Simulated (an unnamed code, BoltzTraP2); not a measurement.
# MgSnS2 (invented, alpha-NaFeO2 type): band edges, effective masses and transport, part 3 of 4

How do electrons and holes move in MgSnS2 (invented, alpha-NaFeO2 type)? Find the band edges, their curvature and the transport coefficients against doping.

unnamed code; DFT PBEsol, scalar-relativistic, plane waves, PAW.

So far, gap on the ground-state mesh (eV): step 2 (a first look on a coarse mesh) 0.586; step 3 (rough relaxation) 0.405; step 4 (relaxing the structure) 0.392; step 5 (tighter thresholds) 0.391. The relaxed cell has a = 3.869, c = 19.300 Å (conventional setting).

### Step 6. Bands over the whole zone

A mesh of 18×18×18 points at fixed density shows where the extrema lie and feeds the interpolation.

Input file input.yaml:

```yaml
crystal:
  lattice:
    - [1.9345851029, 1.11693323, 6.4333790378]
    - [-1.9345851029, 1.11693323, 6.4333790378]
    - [0.0, -2.2338664599, 6.4333790378]
  atoms:
    - { symbol: Mg, position: [1.0, 0.0, 0.0] }
    - { symbol: Sn, position: [0.5, 0.5, 0.5] }
    - { symbol: S, position: [0.2602223733, 0.2602223733, 0.2602223733] }
    - { symbol: S, position: [0.7397776267, 0.7397776267, 0.7397776267] }
kpoints:
  mp_grid: { grid: [12, 12, 12] }
  band_path:
    path:
      - [[0.0, 0.0, 0.0], [0.5, 0.5, 0.5], [0.81323848, 0.18676152, 0.5]]
      - [[0.5, -0.18676152, 0.18676152], [0.5, 0.0, 0.0], [0.0, 0.0, 0.0], [0.34338076, -0.34338076, 0.0]]
      - [[0.65661924, 0.0, 0.34338076], [0.5, 0.0, 0.5], [0.0, 0.0, 0.0]]
    npoints: 8
hamiltonian:
  xc: pbesol
scf:
  occupations: { method: gaussian, width: 0.01 }
  n_extra_bands: 10
output:
  eigenvalues: true
  boltztrap: { nscf_kmesh: [18, 18, 18] }
checkpoint:
  read: start.run
  write: ck
  compress: false
  write_wavefunctions: false
  write_every: 100000
```

Launch:

```console
> dft run input.yaml --threads 2 --pin off --max-ram 5120MiB --backend cpu --events-out ev --progress --plain --runs-dir out
```

Numbers of over 12 decimals in the logs are rounded to 6 here.

What it wrote:

```text
Warning: checkpoint.read: basis.xc_grid differs: saved 2, current 1 (points along each axis for each point of the dense box; where the key is left out runs that use forces, runs that use the stress, dielectric runs by a finite field, finite-displacement phonons, runs of phonons.displacement_patterns under a GGA or a meta-GGA, phonons by method: dfpt, dielectric runs by the response, runs on support functions, runs on [...]
Warning: checkpoint.read: basis.fft_grid_basis: the saved state records [[1, -1, 0], [0, 1, 0], [0, -1, 1]]; without it this run's FFT boxes would lie on [[1, 0, -1], [0, 1, -1], [0, 0, 1]]; this run lays them on the saved basis, on which the saved density and orbitals are stored
[...]
Crystal: 4 atoms, lattice volume = 83.408 Å³
Basis set: ecut = 420 eV, 1665 PW (Γ), FFT grids on a1−a2, a2, −a2+a3
Bands: 28, of which v1, the nominal top of the filled ones, is band 18 counted from 1 (17 counted from 0)
Symmetry: 12 space group operations
[...]
k-points: 189 of 1728
[...]
SCF iter   7: F=-9635.197675 eV  HF=-9635.197675 eV  |F-HF|=1.82e-12  |Δ(HF+E_count)|=    0.00e0  Δρ=3.07e-9  dr2=8.16e-15  ethr=1.00e-12  ⟨swp⟩=1.0  Hψ=11394  notcnv=0
SCF 1 converged in 7 iterations: F = -9635.197675 eV  dr2 = 8.16e-15
[...]
NSCF: frozen V_eff on 59 k-points
[...]
SCF converged after 7 iterations
Free energy (F): -9635.197675 eV
[...]
Internal energy: -9635.197675 eV  (E = F + TS)
E sigma→0 (E₀):  -9635.197675 eV
Fermi energy:    8.935923 eV
[...]
--- Band table (eV; the first three rows and the last of 189) ---
  k-point 0: bands = [... 14 lower, 6.1392, 6.3787, 6.3787, 6.4019, 9.8723, 11.2132, 11.2132, 13.0007, ... 6 higher]
  k-point 1: bands = [... 14 lower, 6.0648, 6.2360, 6.3072, 7.2098, 10.1500, 10.8191, 11.3144, 13.3338, ... 6 higher]
  k-point 2: bands = [... 14 lower, 5.8807, 6.1190, 6.1504, 7.7067, 10.2030, 10.8355, 11.5411, 13.2741, ... 6 higher]
  k-point 188: bands = [... 14 lower, 6.0142, 6.4924, 6.4924, 8.7407, 9.5287, 11.5635, 11.5635, 12.0763, ... 6 higher]
```

Run time: 21 s. Hardware: 2 threads of Intel Xeon Platinum 8488C (Sapphire Rapids), shared host; peak memory 0.87 GiB.

Numbers from this step:

```yaml
free_energy: -9635.1977 eV
```

The electronic bands at the labelled points (eV, zero at the Fermi level of the run; v1 is the highest filled band, c1 the lowest empty one):

| point | v4 | v3 | v2 | v1 | c1 | c2 | c3 | c4 |
| --- | --- | --- | --- | --- | --- | --- | --- | --- |
| Γ | -2.80 | -2.56 | -2.56 | -2.53 | 0.94 | 2.28 | 2.28 | 4.07 |
| halfway | -2.87 | -2.49 | -2.49 | -1.15 | 0.86 | 2.43 | 2.43 | 3.62 |
| T | -2.92 | -2.44 | -2.44 | -0.20 | 0.59 | 2.63 | 2.63 | 3.14 |
| halfway | -3.95 | -3.46 | -3.13 | -1.65 | 1.41 | 2.14 | 2.46 | 3.70 |
| H2 | -5.23 | -3.79 | -3.74 | -2.00 | 0.54 | 1.88 | 3.09 | 4.43 |
| jump to H0 | -5.23 | -3.79 | -3.74 | -2.00 | 0.54 | 1.88 | 3.09 | 4.43 |
| halfway | -4.88 | -4.24 | -3.92 | -1.29 | 1.52 | 1.80 | 2.09 | 4.42 |
| L | -4.66 | -3.60 | -3.52 | -1.82 | 0.48 | 2.10 | 2.88 | 3.45 |
| halfway | -3.27 | -3.06 | -3.04 | -1.26 | 1.24 | 1.95 | 2.80 | 3.85 |
| Γ | -2.80 | -2.56 | -2.56 | -2.53 | 0.94 | 2.28 | 2.28 | 4.07 |
| halfway | -4.17 | -3.67 | -2.52 | -0.99 | 1.16 | 2.28 | 2.54 | 3.94 |
| S0 | -4.89 | -4.15 | -3.55 | -1.94 | 0.86 | 1.57 | 3.11 | 4.42 |
| jump to S2 | -4.89 | -4.15 | -3.55 | -1.94 | 0.86 | 1.57 | 3.11 | 4.42 |
| halfway | -4.22 | -3.52 | -3.15 | -2.75 | 0.80 | 1.26 | 2.68 | 3.09 |
| F | -4.14 | -3.67 | -2.79 | -2.74 | 0.20 | 1.96 | 2.12 | 2.20 |
| halfway | -3.58 | -2.75 | -2.66 | -1.43 | 0.55 | 2.48 | 2.61 | 3.81 |
| Γ | -2.80 | -2.56 | -2.56 | -2.53 | 0.94 | 2.28 | 2.28 | 4.07 |

On this path the gap is indirect, 0.39 eV, with the valence top at T and the conduction bottom at F. The least direct gap is 0.79 eV.

### Step 7. Locating the extrema

An extremum need not lie on a mesh point. Small steps around each candidate give slope and curvature, and a Newton step moves towards the true extremum.

input.yaml, the sections that differ from step 6:

```yaml
kpoints:
  mp_grid: { grid: [12, 12, 12] }
output:
  eigenvalues: true
  eigenstates:
    kpoints:
      - [0.222222222, -0.5, -0.222222222]
      - [0.238499639, -0.516277417, -0.222222222]
      - [0.231619993, -0.490602229, -0.241017764]
      - [0.276352067, -0.445870156, -0.168092378]
      - [0.240377321, -0.504864644, -0.235512677]
      - [0.227086866, -0.518155099, -0.208931767]
      - [0.272007674, -0.473234292, -0.183946642]
      - [0.195456514, -0.549785452, -0.260497802]
      - [0.26714303, -0.455079192, -0.197237097]
      - [0.19059187, -0.531630353, -0.273788257]
      - [0.205944806, -0.483722583, -0.222222222]
      - [0.212824451, -0.509397771, -0.203426681]
      - [0.168092378, -0.554129844, -0.276352067]
      - [0.204067123, -0.495135356, -0.208931767]
      - [0.217357578, -0.481844901, -0.235512677]
      - [0.17243677, -0.526765708, -0.260497802]
      - [0.248987931, -0.450214548, -0.183946642]
      - [0.177301415, -0.544920808, -0.247207347]
      - [0.253852575, -0.468369647, -0.170656187]
# crystal, hamiltonian, scf, checkpoint: as in step 6
```

What it wrote:

```text
[...]
Crystal: 4 atoms, lattice volume = 83.408 Å³
Basis set: ecut = 420 eV, 1665 PW (Γ), FFT grids on a1−a2, a2, −a2+a3
Bands: 28, of which v1, the nominal top of the filled ones, is band 18 counted from 1 (17 counted from 0)
Symmetry: 12 space group operations
[...]
k-points: 189 of 1728
[...]
SCF iter   7: F=-9635.197675 eV  HF=-9635.197675 eV  |F-HF|=1.82e-12  |Δ(HF+E_count)|=    0.00e0  Δρ=3.07e-9  dr2=8.16e-15  ethr=1.00e-12  ⟨swp⟩=1.0  Hψ=11394  notcnv=0
SCF 1 converged in 7 iterations: F = -9635.197675 eV  dr2 = 8.16e-15
[...]
SCF converged after 7 iterations
Free energy (F): -9635.197675 eV
[...]
Internal energy: -9635.197675 eV  (E = F + TS)
E sigma→0 (E₀):  -9635.197675 eV
Fermi energy:    8.935923 eV
[...]
--- Band table (eV; the first three rows and the last of 189) ---
  k-point 0: bands = [... 14 lower, 6.1392, 6.3787, 6.3787, 6.4019, 9.8723, 11.2132, 11.2132, 13.0007, ... 6 higher]
  k-point 1: bands = [... 14 lower, 6.0648, 6.2360, 6.3072, 7.2098, 10.1500, 10.8191, 11.3144, 13.3338, ... 6 higher]
  k-point 2: bands = [... 14 lower, 5.8807, 6.1190, 6.1504, 7.7067, 10.2030, 10.8355, 11.5411, 13.2741, ... 6 higher]
  k-point 188: bands = [... 14 lower, 6.0142, 6.4924, 6.4924, 8.7407, 9.5287, 11.5635, 11.5635, 12.0763, ... 6 higher]
```

Elapsed: 7.6 s, on 2 threads; peak memory 0.62 GiB.

### Step 8. Search between mesh points

input.yaml, the sections that differ from step 7:

```yaml
output:
  eigenvalues: true
  eigenstates:
    kpoints:
      - [0.228472246, -0.5, -0.228472246]
      - [0.233898052, -0.505425806, -0.228472246]
      - [0.231604837, -0.49686741, -0.234737427]
      - [0.246515528, -0.481956719, -0.210428965]
      - [0.234523946, -0.501621548, -0.232902398]
      - [0.230093794, -0.5060517, -0.224042095]
      - [0.245067397, -0.491078097, -0.21571372]
      - [0.219550344, -0.516595151, -0.241230773]
      - [0.243445849, -0.485026397, -0.220143871]
      - [0.217928796, -0.510543451, -0.245660925]
      - [0.223046441, -0.494574194, -0.228472246]
      - [0.225339656, -0.50313259, -0.222207066]
      - [0.210428965, -0.518043281, -0.246515528]
      - [0.222420547, -0.498378452, -0.224042095]
      - [0.226850698, -0.4939483, -0.232902398]
      - [0.211877096, -0.508921903, -0.241230773]
      - [0.237394149, -0.483404849, -0.21571372]
      - [0.213498644, -0.514973603, -0.236800621]
      - [0.239015697, -0.489456549, -0.211283568]
# crystal, kpoints, hamiltonian, scf, checkpoint: as in step 7
```

What it wrote:

```text
[...]
Crystal: 4 atoms, lattice volume = 83.408 Å³
Basis set: ecut = 420 eV, 1665 PW (Γ), FFT grids on a1−a2, a2, −a2+a3
Bands: 28, of which v1, the nominal top of the filled ones, is band 18 counted from 1 (17 counted from 0)
Symmetry: 12 space group operations
[...]
k-points: 189 of 1728
[...]
--- Band table (eV; the first three rows and the last of 189) ---
  k-point 0: bands = [... 14 lower, 6.1392, 6.3787, 6.3787, 6.4019, 9.8723, 11.2132, 11.2132, 13.0007, ... 6 higher]
  k-point 1: bands = [... 14 lower, 6.0648, 6.2360, 6.3072, 7.2098, 10.1500, 10.8191, 11.3144, 13.3338, ... 6 higher]
  k-point 2: bands = [... 14 lower, 5.8807, 6.1190, 6.1504, 7.7067, 10.2030, 10.8355, 11.5411, 13.2741, ... 6 higher]
  k-point 188: bands = [... 14 lower, 6.0142, 6.4924, 6.4924, 8.7407, 9.5287, 11.5635, 11.5635, 12.0763, ... 6 higher]
[key lines of the parts left out:]
SCF converged after 7 iterations
Free energy (F): -9635.197675 eV
Fermi energy:    8.935923 eV
```

Wall time 7.3 s (2 threads); peak memory 0.64 GiB; 14 s of CPU time.

### Step 9. Effective masses

Central differences along 13 directions give the curvature at each extremum. Two step lengths are used, which the caption names.

input.yaml, the sections that differ from step 8:

```yaml
output:
  eigenvalues: true
  eigenstates:
    kpoints:
      - [0.0, -0.5, -0.5]
      - [0.00246319, -0.50246319, -0.5]
      - [0.001422124, -0.498577876, -0.502844247]
      - [0.008191233, -0.491808767, -0.491808767]
      - [0.002747332, -0.500736145, -0.502011186]
      - [0.000736145, -0.502747332, -0.497988814]
      - [0.007533815, -0.495949662, -0.494207924]
      - [-0.004050338, -0.507533815, -0.505792076]
      [... 204 more points cut here ...]
# crystal, kpoints, hamiltonian, scf, checkpoint: as in step 8
```

What it wrote:

```text
[...]
Crystal: 4 atoms, lattice volume = 83.408 Å³
Basis set: ecut = 420 eV, 1665 PW (Γ), FFT grids on a1−a2, a2, −a2+a3
Bands: 28, of which v1, the nominal top of the filled ones, is band 18 counted from 1 (17 counted from 0)
Symmetry: 12 space group operations
[...]
k-points: 189 of 1728
[...]
SCF iter   7: F=-9635.197675 eV  HF=-9635.197675 eV  |F-HF|=1.82e-12  |Δ(HF+E_count)|=    0.00e0  Δρ=3.07e-9  dr2=8.16e-15  ethr=1.00e-12  ⟨swp⟩=1.0  Hψ=11394  notcnv=0
SCF 1 converged in 7 iterations: F = -9635.197675 eV  dr2 = 8.16e-15
[...]
SCF converged after 7 iterations
Free energy (F): -9635.197675 eV
[...]
Internal energy: -9635.197675 eV  (E = F + TS)
E sigma→0 (E₀):  -9635.197675 eV
Fermi energy:    8.935923 eV
[...]
--- Band table (eV; the first three rows and the last of 189) ---
  k-point 0: bands = [... 14 lower, 6.1392, 6.3787, 6.3787, 6.4019, 9.8723, 11.2132, 11.2132, 13.0007, ... 6 higher]
  k-point 1: bands = [... 14 lower, 6.0648, 6.2360, 6.3072, 7.2098, 10.1500, 10.8191, 11.3144, 13.3338, ... 6 higher]
  k-point 2: bands = [... 14 lower, 5.8807, 6.1190, 6.1504, 7.7067, 10.2030, 10.8355, 11.5411, 13.2741, ... 6 higher]
  k-point 188: bands = [... 14 lower, 6.0142, 6.4924, 6.4924, 8.7407, 9.5287, 11.5635, 11.5635, 12.0763, ... 6 higher]
```

Elapsed: 12 s, on 2 threads; peak memory 0.65 GiB.

This step gave:

```yaml
gap: 0.3907 eV
least_direct_gap_at_the_extrema: 0.7879 eV
```

Principal masses from central differences at 0.008 and 0.03 1/Å; none where several bands meet, where no mass tensor could be fitted or where the gap at the point is too small for a parabola. Band extrema:

| band | point | k1 | k2 | k3 | valleys in the zone | degeneracy | E - E_VBM (eV) | direct gap there (eV) | m1 (m_e) | m2 (m_e) | m3 (m_e) | DOS mass of one valley (m_e) | conductivity mass (m_e) | non-parabolicity (1/eV) |
| --- | --- | --- | --- | --- | --- | --- | --- | --- | --- | --- | --- | --- | --- | --- |
| conduction | F | 0 | -0.5 | -0.5 | 3 | 1 | 0.3907 | 2.933 | 0.177 | 0.263 | 2.13 | 0.463 | 0.303 | - |
| conduction | (0.23,0.5,0.77) | 0.2286 | -0.5 | -0.2286 | 6 | 1 | 0.58 | 2.754 | 0.212 | 0.431 | 0.511 | 0.36 | 0.334 | - |
| conduction | L | 0 | 0 | -0.5 | 3 | 1 | 0.679 | 2.3 | 0.198 | 0.233 | 0.676 | 0.315 | 0.277 | - |
| valence | T | -0.5 | -0.5 | -0.5 | 1 | 1 | 0 | 0.7879 | 0.146 | 0.831 | 0.831 | 0.466 | 0.324 | - |

Cartesian directions of the cell. Directional masses, by row:

| band | point | branch from the edge | offset from the edge (eV) | m along 100 (m_e) | m along 010 (m_e) | m along 001 (m_e) | m along 110 (m_e) | m along 101 (m_e) | m along 011 (m_e) | m along 111 (m_e) |
| --- | --- | --- | --- | --- | --- | --- | --- | --- | --- | --- |
| conduction | F | 1 | 0 | 0.581 | 0.322 | 0.196 | 0.834 | 0.209 | 0.204 | 0.253 |
| conduction | (0.23,0.5,0.77) | 1 | 0 | 0.488 | 0.448 | 0.212 | 0.436 | 0.296 | 0.288 | 0.322 |
| conduction | L | 1 | 0 | 0.198 | 0.65 | 0.237 | 0.304 | 0.216 | 0.404 | 0.3 |
| valence | T | 1 | 0 | 0.829 | 0.829 | 0.146 | 0.829 | 0.249 | 0.249 | 0.325 |

The refined gap is 0.391 eV, within a few meV of the value on the ground-state mesh.

(Continued in part 4 of 4.)

[Launcher and loader lines and one remark on files are left out of these logs.]

[Logs are printed without paths, hosts, clocks, repeated set-up lines and the standing remarks that a program may print on its own settings, such as how far it seeks lower states.]

[Hosts, paths, dates, database ids (printed as entryN), source tags and the programs' standing remarks are cut or masked in the printed files.]
